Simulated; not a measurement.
# GaAs/InP: short-period superlattices, part 6 of 7

Wanted: band edges and complex bands along the stacking of GaAs/InP. The crystals are GaAs zinc blende(001) and InP zinc blende(001), on a common net of side 4.066 Å (+0.0 % and -3.5 % against typed lattice constants near PBE's). Layer spacings come from each crystal relaxed along the normal on that net, and the joins take bond lengths estimated from both crystals. The stacks are then relaxed. The first steps treat the bulk crystals alone. r2SCAN has lattice constants of its own, so the true strain differs.

r2SCAN DFT, plane waves, PAW files (the session's first sound run).

So far. Step 20 (Minibands and complex bands along the stacking, atomic …): At the listed wavevectors the last open channel is at -0.10 eV and the next at +0.85 eV on the grid. At +0.40 eV, the grid energy nearest the filling level (the middle of the gap on the SCF mesh), the slowest state at the listed wavevectors decays with κ = 0.0662 Å⁻¹, its amplitude falling by e over 15 Å. Step 21 (Relaxation, stack GaAs 12 / InP 12, atomic layers of …): The largest force component on a free atom ends at 0.0022 eV/Å.

### 22. Band edges of the superlattice, atomic layers of each crystal 12×12, k-mesh 6×6×2

Another period, with its own band edges.

Contents of input.yaml:

```yaml
crystal:
  lattice:
    - [4.0658639918, 0.0, 0.0]
    - [0.0, 4.0658639918, 0.0]
    - [0.0, 0.0, 34.9493599969]
  atoms:
    - { symbol: As, position: [0.5, 0.0, -0.0010881355] }
    - { symbol: Ga, position: [0.5, 0.5, 0.0384479404] }
    - { symbol: As, position: [0.0, 0.5, 0.0784604721] }
    - { symbol: Ga, position: [0.0, 0.0, 0.1183874547] }
    - { symbol: As, position: [0.5, 0.0, 0.1583398869] }
    - { symbol: Ga, position: [0.5, 0.5, 0.1982667279] }
    - { symbol: As, position: [0.0, 0.5, 0.2382096006] }
    - { symbol: Ga, position: [0.0, 0.0, 0.2781411341] }
    - { symbol: As, position: [0.5, 0.0, 0.3180763299] }
    - { symbol: Ga, position: [0.5, 0.5, 0.3580299949] }
    - { symbol: As, position: [0.0, 0.5, 0.3978927023] }
    - { symbol: Ga, position: [0.0, 0.0, 0.4378452127] }
    - { symbol: P, position: [0.5, 0.0, 0.4746470799] }
    - { symbol: In, position: [0.5, 0.5, 0.5184065172] }
    - { symbol: P, position: [0.0, 0.5, 0.5617545541] }
    - { symbol: In, position: [0.0, 0.0, 0.6051456679] }
    - { symbol: P, position: [0.5, 0.0, 0.6485401442] }
    - { symbol: In, position: [0.5, 0.5, 0.6919280347] }
    - { symbol: P, position: [0.0, 0.5, 0.7353253053] }
    - { symbol: In, position: [0.0, 0.0, 0.7787097608] }
    - { symbol: P, position: [0.5, 0.0, 0.8221097152] }
    - { symbol: In, position: [0.5, 0.5, 0.8654924144] }
    - { symbol: P, position: [0.0, 0.5, 0.908940158] }
    - { symbol: In, position: [0.0, 0.0, 0.9523115669] }
kpoints:
  mp_grid: { grid: [6, 6, 2] }
  band_path: { path: [VBM, CBM], npoints: 24 }
scf:
  occupations: { method: fixed }
  max_iter: 120
hamiltonian:
  xc: r2scan
output:
  eigenvalues: true
  write_potential: true
  write_density: true
  volumetric_format: npy
```

Run with:

```bash
> dft run input.yaml --threads 8 --pin off --max-ram 20480MiB --backend cpu --events-out ev --progress --plain --runs-dir out
```

Numbers of over 12 decimals in the logs are rounded to 6 here.

The program printed:

```text
[...]
Crystal: 24 atoms, lattice volume = 577.757 Å³
Basis set: ecut = 500 eV, 14823 PW (Γ), exchange–correlation on 120×120×1024 points (64 copies of the dense FFT grid, shifted against one another)
Bands: 166, of which v1, the nominal top of the filled ones, is band 138 counted from 1 (137 counted from 0)
Symmetry: 4 space group operations
[...]
k-points: 32 of 72
[...]
--- Band table (eV; the first three rows and the last of 32) ---
  k-point 0: bands = [... 134 lower, 6.9778, 7.2038, 7.2918, 7.3857, 8.2349, 8.9368, 9.0109, 9.1180, ... 24 higher]
  k-point 1: bands = [... 134 lower, 7.0993, 7.1358, 7.2579, 7.3738, 8.5090, 8.6668, 8.9642, 9.0111, ... 24 higher]
  k-point 2: bands = [... 134 lower, 6.9190, 6.9323, 6.9776, 7.2983, 9.1376, 9.3073, 9.3559, 9.3837, ... 24 higher]
  k-point 31: bands = [... 134 lower, 4.6556, 4.6825, 4.6832, 4.6911, 9.1474, 9.1787, 9.3055, 9.3171, ... 24 higher]
[key lines of the parts left out:]
SCF converged after 10 iterations
Free energy (F): -90164.728551 eV
Fermi energy:    7.385739 eV
```

The job ended after 12 min (8 threads of Arm Neoverse V2, shared host; peak memory 8.8 GiB; 1.6 h of CPU time).

The searched edges give 0.849 eV, as on the mesh.

Between step 7 and this run (24 atoms and atomic layers of each crystal 12×12) the value for the gap on the k-mesh moves from 0.803 eV to 0.849 eV.

### 23. Minibands and complex bands along the stacking, atomic layers of each crystal 12×12, k-mesh 6×6×2

This step: r2SCAN DFT, plane waves, PAW files; complex bands by layer matching along the plane's normal.

The whole cell is now the period, so open channels are minibands and Im kz is the decay through the stack.

input.yaml: that of step 22 with these lines changed.

```diff
@@ -32,3 +32,2 @@
   mp_grid: { grid: [6, 6, 2] }
-  band_path: { path: [VBM, CBM], npoints: 24 }
 scf:
@@ -40,4 +39,6 @@
   eigenvalues: true
-  write_potential: true
-  write_density: true
-  volumetric_format: npy
+  transmission:
+    leads: [[0, 0]]
+    kpoints: [[0.0, 0.0], [0.5, 0.0]]
+    e_range: [-1.5, 2.35]
+    de: 0.05
```

The program printed:

```text
[...]
Crystal: 24 atoms, lattice volume = 577.757 Å³
Basis set: ecut = 500 eV, 14823 PW (Γ), exchange–correlation on 120×120×1024 points (64 copies of the dense FFT grid, shifted against one another)
Bands: 166, of which v1, the nominal top of the filled ones, is band 138 counted from 1 (137 counted from 0)
Symmetry: 4 space group operations
[...]
k-points: 32 of 72
[...]
k-point 2: bands = [... 134 lower, 6.9190, 6.9323, 6.9776, 7.2983, 9.1376, 9.3073, 9.3559, 9.3837, ... 24 higher]
  k-point 31: bands = [... 134 lower, 4.6556, 4.6825, 4.6832, 4.6911, 9.1474, 9.1787, 9.3055, 9.3171, ... 24 higher]
--- Transmission ---
  basis      : 177 plane waves across, 47 finite elements along
  points     : 2, as listed
[...]
channels       : 0.000000e0 a spin
[...]
slowest decay  : 0.0661 /Å at (0.0000, 0.0000)
[key lines of the parts left out:]
SCF converged after 10 iterations
Free energy (F): -90164.728551 eV
Fermi energy:    7.385739 eV
```

Wall time 2.3 min (8 threads); peak memory 6.7 GiB; 18 min of CPU time.

At the listed wavevectors the last open channel is at -0.10 eV and the next at +0.85 eV on the grid. At +0.40 eV, the grid energy nearest the filling level (the middle of the gap on the SCF mesh), the slowest state at the listed wavevectors decays with κ = 0.0661 Å⁻¹, its amplitude falling by e over 15 Å.

### 24. Relaxation, stack GaAs 16 / InP 16, atomic layers of each crystal 16×16

This step: r2SCAN DFT, plane waves, PAW files.

System of this step: GaAs (16) / InP (16). The cell holds 32 atoms: 8 As, 8 Ga, 8 P and 8 In. Its edges and angles: a = 4.066 Å, b = 4.066 Å, c = 46.610 Å, α = 90.0°, β = 90.0°, γ = 90.0°. Regions: 0: GaAs, 16 atoms (8 As and 8 Ga); 1: InP, 16 atoms (8 P and 8 In). The structure's axis is c.

The stack is relaxed at a fixed cell, since the spacings at the joins were only estimated. The total length stays as laid.

Contents of input.yaml:

```yaml
crystal:
  lattice:
    - [4.0658639918, 0.0, 0.0]
    - [0.0, 4.0658639918, 0.0]
    - [0.0, 0.0, 46.6104666851]
  atoms:
    - { symbol: As, position: [0.5, 0.0, 0.0] }
    - { symbol: Ga, position: [0.5, 0.5, 0.0299798103] }
    - { symbol: As, position: [0.0, 0.5, 0.0599596206] }
    - { symbol: Ga, position: [0.0, 0.0, 0.0899394309] }
    - { symbol: As, position: [0.5, 0.0, 0.1199192412] }
    - { symbol: Ga, position: [0.5, 0.5, 0.1498990515] }
    - { symbol: As, position: [0.0, 0.5, 0.1798788618] }
    - { symbol: Ga, position: [0.0, 0.0, 0.2098586721] }
    - { symbol: As, position: [0.5, 0.0, 0.2398384824] }
    - { symbol: Ga, position: [0.5, 0.5, 0.2698182926] }
    - { symbol: As, position: [0.0, 0.5, 0.2997981029] }
    - { symbol: Ga, position: [0.0, 0.0, 0.3297779132] }
    - { symbol: As, position: [0.5, 0.0, 0.3597577235] }
    - { symbol: Ga, position: [0.5, 0.5, 0.3897375338] }
    - { symbol: As, position: [0.0, 0.5, 0.4197173441] }
    - { symbol: Ga, position: [0.0, 0.0, 0.4496971544] }
    - { symbol: P, position: [0.5, 0.0, 0.4746440655] }
    - { symbol: In, position: [0.5, 0.5, 0.5072097923] }
    - { symbol: P, position: [0.0, 0.5, 0.5397755191] }
    - { symbol: In, position: [0.0, 0.0, 0.5723412459] }
    - { symbol: P, position: [0.5, 0.0, 0.6049069727] }
    - { symbol: In, position: [0.5, 0.5, 0.6374726994] }
    - { symbol: P, position: [0.0, 0.5, 0.6700384262] }
    - { symbol: In, position: [0.0, 0.0, 0.702604153] }
    - { symbol: P, position: [0.5, 0.0, 0.7351698798] }
    - { symbol: In, position: [0.5, 0.5, 0.7677356066] }
    - { symbol: P, position: [0.0, 0.5, 0.8003013333] }
    - { symbol: In, position: [0.0, 0.0, 0.8328670601] }
    - { symbol: P, position: [0.5, 0.0, 0.8654327869] }
    - { symbol: In, position: [0.5, 0.5, 0.8979985137] }
    - { symbol: P, position: [0.0, 0.5, 0.9305642405] }
    - { symbol: In, position: [0.0, 0.0, 0.9631299672] }
kpoints:
  mp_grid: { grid: [6, 6, 2] }
scf:
  occupations: { method: fixed }
  max_iter: 120
hamiltonian:
  xc: r2scan
output:
  eigenvalues: false
  forces: true
relax:
  f_tol: 0.02
  max_steps: 40
```

The program printed:

```text
[...]
Crystal: 32 atoms, lattice volume = 770.529 Å³
Basis set: ecut = 500 eV, 19721 PW (Γ), exchange–correlation on 120×120×1440 points (64 copies of the dense FFT grid, shifted against one another)
Bands: 221, of which v1, the nominal top of the filled ones, is band 184 counted from 1 (183 counted from 0)
Symmetry: 4 space group operations
[...]
k-points: 32 of 72
[...]
- { symbol: P, position: [0.0, 0.5, 0.671333] }
    - { symbol: In, position: [0.0, 0.0, 0.703874] }
    - { symbol: P, position: [0.5, 0.0, 0.736420] }
    - { symbol: In, position: [0.5, 0.5, 0.768959] }
    - { symbol: P, position: [0.0, 0.5, 0.801505] }
    - { symbol: In, position: [0.0, 0.0, 0.834043] }
    - { symbol: P, position: [0.5, 0.0, 0.866591] }
    - { symbol: In, position: [0.5, 0.5, 0.899128] }
    - { symbol: P, position: [0.0, 0.5, 0.931712] }
    - { symbol: In, position: [0.0, 0.0, 0.964240] }
[...]
[key lines of the parts left out:]
SCF converged after 2 iterations
Free energy (F): -120219.644533 eV
Fermi energy:    7.384455 eV
```

Run time: 11 min. Hardware: 8 threads; peak memory 10 GiB.

The largest force component on a free atom ends at 0.0018 eV/Å.

### 25. Band edges of the superlattice, atomic layers of each crystal 16×16, k-mesh 6×6×2

Another period, with its own band edges.

Contents of input.yaml:

```yaml
crystal:
  lattice:
    - [4.0658639918, 0.0, 0.0]
    - [0.0, 4.0658639918, 0.0]
    - [0.0, 0.0, 46.6104666851]
  atoms:
    - { symbol: As, position: [0.5, 0.0, -0.0008110057] }
    - { symbol: Ga, position: [0.5, 0.5, 0.0288400434] }
    - { symbol: As, position: [0.0, 0.5, 0.0588502391] }
    - { symbol: Ga, position: [0.0, 0.0, 0.088796052] }
    - { symbol: As, position: [0.5, 0.0, 0.1187600987] }
    - { symbol: Ga, position: [0.5, 0.5, 0.1487057977] }
    - { symbol: As, position: [0.0, 0.5, 0.1786633781] }
    - { symbol: Ga, position: [0.0, 0.0, 0.208613061] }
    - { symbol: As, position: [0.5, 0.0, 0.2385698916] }
    - { symbol: Ga, position: [0.5, 0.5, 0.2685220758] }
    - { symbol: As, position: [0.0, 0.5, 0.2984779002] }
    - { symbol: Ga, position: [0.0, 0.0, 0.3284314926] }
    - { symbol: As, position: [0.5, 0.0, 0.3583820837] }
    - { symbol: Ga, position: [0.5, 0.5, 0.3883507601] }
    - { symbol: As, position: [0.0, 0.5, 0.4182492037] }
    - { symbol: Ga, position: [0.0, 0.0, 0.4482167434] }
    - { symbol: P, position: [0.5, 0.0, 0.4758197972] }
    - { symbol: In, position: [0.5, 0.5, 0.5086415772] }
    - { symbol: P, position: [0.0, 0.5, 0.5411534084] }
    - { symbol: In, position: [0.0, 0.0, 0.5736992841] }
    - { symbol: P, position: [0.5, 0.0, 0.6062438099] }
    - { symbol: In, position: [0.5, 0.5, 0.6387876771] }
    - { symbol: P, position: [0.0, 0.5, 0.6713333862] }
    - { symbol: In, position: [0.0, 0.0, 0.7038742543] }
    - { symbol: P, position: [0.5, 0.0, 0.7364200008] }
    - { symbol: In, position: [0.5, 0.5, 0.7689591776] }
    - { symbol: P, position: [0.0, 0.5, 0.8015051604] }
    - { symbol: In, position: [0.0, 0.0, 0.8340432019] }
    - { symbol: P, position: [0.5, 0.0, 0.8665910652] }
    - { symbol: In, position: [0.5, 0.5, 0.8991280779] }
    - { symbol: P, position: [0.0, 0.5, 0.9317116135] }
    - { symbol: In, position: [0.0, 0.0, 0.9642401902] }
kpoints:
  mp_grid: { grid: [6, 6, 2] }
  band_path: { path: [VBM, CBM], npoints: 24 }
scf:
  occupations: { method: fixed }
  max_iter: 120
hamiltonian:
  xc: r2scan
output:
  eigenvalues: true
  write_potential: true
  write_density: true
  volumetric_format: npy
```

The program printed:

```text
Engine: dft, aarch64-unknown-linux-gnu
Pseudopotentials: kind: paw
Pseudopotential: As, paw, valence charge 15, recommended cutoff 500 eV (meta_gga), As.paw
Pseudopotential: Ga, paw, valence charge 13, recommended cutoff 500 eV (meta_gga), Ga.paw
Pseudopotential: P, paw, valence charge 5, recommended cutoff 500 eV (meta_gga), P.paw
Pseudopotential: In, paw, valence charge 13, recommended cutoff 500 eV (meta_gga), In.paw
Functional definition: r2SCAN
  parameter k0 = 0.174
  parameter k1 = 0.065
  parameter a1 = 4.9479
  exchange = r2scan_x(k0 = k0, k1 = k1, a1 = a1)
  correlation = r2scan_c
Crystal: 32 atoms, lattice volume = 770.529 Å³
Basis set: ecut = 500 eV, 19721 PW (Γ), exchange–correlation on 120×120×1440 points (64 copies of the dense FFT grid, shifted against one another)
Bands: 221, of which v1, the nominal top of the filled ones, is band 184 counted from 1 (183 counted from 0)
Symmetry: 4 space group operations
Space group: Pmm2 (ITA 25), of the structure as read, at distance tolerance 9.2e-5 Å
k-points: 32 of 72
Non-local potential: As, projectors of the file, l = 0: 2, l = 1: 2, l = 2: 3, l = 3: 1
Non-local potential: Ga, projectors of the file, l = 0: 2, l = 1: 2, l = 2: 3, l = 3: 1
Non-local potential: P, projectors of the file, l = 0: 2, l = 1: 2, l = 2: 2
Non-local potential: In, projectors of the file, l = 0: 2, l = 1: 2, l = 2: 2, l = 3: 2
PAW form: soft (Blöchl's): semilocal exchange-correlation on the pseudo side does not see the compensation charge
PAW frozen core: As, regenerated for the run's functional (the file was generated under x = pbe(κ = 0.804, μ = 0.219515), c = pbe(β = 0.066725))
PAW frozen core: Ga, regenerated for the run's functional (the file was generated under x = pbe(κ = 0.804, μ = 0.219515), c = pbe(β = 0.066725))
PAW frozen core: P, regenerated for the run's functional (the file was generated under x = pbe(κ = 0.804, μ = 0.219515), c = pbe(β = 0.066725))
PAW frozen core: In, regenerated for the run's functional (the file was generated under x = pbe(κ = 0.804, μ = 0.219515), c = pbe(β = 0.066725))
PAW one-centre angular grid: As, 590 points (default); XC on 160 Gauss nodes
PAW one-centre angular grid: Ga, 590 points (default); XC on 160 Gauss nodes
PAW one-centre angular grid: P, 302 points (default); XC on 160 Gauss nodes
PAW one-centre angular grid: In, 590 points (default); XC on 289 of its mesh's 2783 points in the sphere
Initial density: superposition of atomic densities (neutral atoms: chi_scale 0, normalization atom), corrected by the library's trained network
Initial wavefunctions: pseudopotential atomic-orbital guess
Functional: x = r2scan, c = r2scan; τ floored in thin density (d = 2e-4 eV/Å³)
SCF iter   1: F=—  HF=-120219.518802 eV  |F-HF|=—  |Δ(HF+E_count)|=         —  Δρ=7.32e-3  dr2=2.41e-1  dr2_τ=1.23e-1  ethr=1.77e-3  ⟨swp⟩=5.4  Hψ=24069  notcnv=0  defer=1001
preconditioner: auto → Resta (q_TF=auto, 2.412 Å⁻¹)  ε∞=3.4  [insulator: Δε(μ)=0.828 eV  Ē_g=14.561 eV  n_scr=202 (ndim 8)  ℏωp=22.7 eV  f_vac=0.052  ε∞_Penn≈3.4]
SCF iter   2: F=—  HF=-120219.644344 eV  |F-HF|=—  |Δ(HF+E_count)|=   1.26e-1  Δρ=2.36e-3  dr2=3.42e-2  dr2_τ=1.08e-3  ethr=6.54e-5  ⟨swp⟩=3.1  Hψ=14230  notcnv=0  defer=1120
SCF iter   3: F=—  HF=-120219.643145 eV  |F-HF|=—  |Δ(HF+E_count)|=   1.20e-3  Δρ=1.55e-3  dr2=1.21e-2  dr2_τ=2.02e-4  ethr=9.29e-6  ⟨swp⟩=3.8  Hψ=10931  notcnv=0  defer=1120
SCF iter   4: F=—  HF=-120219.644521 eV  |F-HF|=—  |Δ(HF+E_count)|=   1.38e-3  Δρ=4.40e-4  dr2=5.13e-3  dr2_τ=3.01e-5  ethr=3.28e-6  ⟨swp⟩=3.4  Hψ=7358  notcnv=0  defer=1120
SCF iter   5: F=—  HF=-120219.644497 eV  |F-HF|=—  |Δ(HF+E_count)|=   2.40e-5  Δρ=1.53e-4  dr2=8.13e-4  dr2_τ=5.98e-6  ethr=1.40e-6  ⟨swp⟩=3.1  Hψ=7593  notcnv=0  defer=1120
SCF iter   6: F=—  HF=-120219.644489 eV  |F-HF|=—  |Δ(HF+E_count)|=   7.43e-6  Δρ=6.59e-5  dr2=4.46e-5  dr2_τ=1.04e-6  ethr=2.21e-7  ⟨swp⟩=2.1  Hψ=11820  notcnv=0  defer=1117
SCF iter   7: F=—  HF=-120219.644532 eV  |F-HF|=—  |Δ(HF+E_count)|=   4.24e-5  Δρ=2.20e-5  dr2=9.57e-6  dr2_τ=1.08e-7  ethr=1.21e-8  ⟨swp⟩=2.1  Hψ=12266  notcnv=0  defer=1115
SCF iter   8: F=—  HF=-120219.644532 eV  |F-HF|=—  |Δ(HF+E_count)|=   5.38e-7  Δρ=6.11e-6  dr2=7.73e-7  dr2_τ=1.59e-8  ethr=2.60e-9  ⟨swp⟩=2.3  Hψ=12054  notcnv=0  defer=1115
SCF iter   9: F=—  HF=-120219.644533 eV  |F-HF|=—  |Δ(HF+E_count)|=   1.52e-7  Δρ=3.25e-6  dr2=2.81e-7  dr2_τ=4.34e-9  ethr=2.10e-10  ⟨swp⟩=2.7  Hψ=11855  notcnv=0  defer=1115
SCF iter  10: F=-120219.644533 eV  HF=-120219.644533 eV  |F-HF|=9.68e-9  |Δ(HF+E_count)|=   2.25e-8  Δρ=1.28e-6  dr2=2.80e-8  dr2_τ=5.70e-10  ethr=2.72e-11  ⟨swp⟩=12.2  Hψ=36405  notcnv=0
SCF 1 converged in 10 iterations: F = -120219.644533 eV  dr2 = 2.80e-8
[...]
NSCF: frozen V_eff on 64 k-points
NSCF: frozen V_eff on 64 k-points
```

It took 11 min on 8 threads; peak memory 15 GiB.

The run was cut off at the time limit after its SCF cycle had converged; no result of it is taken.

(Continued in part 7 of 7.)

[Logs are printed without paths, hosts, clocks, repeated set-up lines and the standing remarks that a program may print on its own settings, such as how far it seeks lower states.]

[Hosts, paths, dates, database ids (printed as entryN), source tags and the programs' standing remarks are cut or masked in the printed files.]
